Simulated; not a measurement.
Computed results, one entry a study.

```xyz
6
Lattice="3.703 0.000 0.000 -1.851 3.207 0.000 0.000 0.000 26.963" Properties=species:S:1:pos:R:3 subject="Stack of 1T-CoBrI under 1T-ZrSSe, upper layer turned by 180° in a perpendicular field" method="plane-wave DFT, PBE-D3(BJ), built-in PAW (and 1 further level or step)" program="unnamed code" settings_of_one_run="cutoff 420 eV, 18×18×1 k-mesh, smearing width 0.02585 eV, collinear spin, 2 layers, stack of 1T-CoBrI under 1T-ZrSSe, upper layer turned by 180°, PAW set soft 2, starting moments -0.01 0.92 0.03 -0 0 0 μB" cost="9 runs, 8.5 min in all on 4 threads of AMD EPYC 9R14 (Zen 4), shared host (the runs of this entry)" notes="The run is spin-polarised, with a total moment of 1.00 μB a cell (absolute 1.10). The program’s warnings: xc potential rough in thin density. There is no gap over 0.03 eV, with or without the field. For an open d or f shell that can be the fault of a semilocal functional without a Hubbard term. Spin-orbit coupling is left out, which matters for the bands of elements this heavy." gap_without_field="none" work_function_upper_face="5.31 eV" step_between_the_vacuum_levels="0.892 eV" equivalent_conductor_thickness_atoms_held="10.5 Å"
I     1.851    1.069    9.000
Co    0.000    0.000   10.479
Br    0.000    2.138   11.806
Se    1.851    1.069   14.918
Zr    0.000    2.138   16.564
S     0.000    0.000   17.963
```

[Logs are printed without paths, hosts, clocks, repeated set-up lines and the standing remarks that a program may print on its own settings, such as how far it seeks lower states.]

[Hosts, paths, dates, database ids (printed as entryN), source tags and the programs' standing remarks are cut or masked in the printed files.]

[Maps of the electrostatic potential energy from the program leave out the sawtooth potential of an applied field or a dipole correction, so their vacuum need not be flat; planar profiles and work functions include it.]
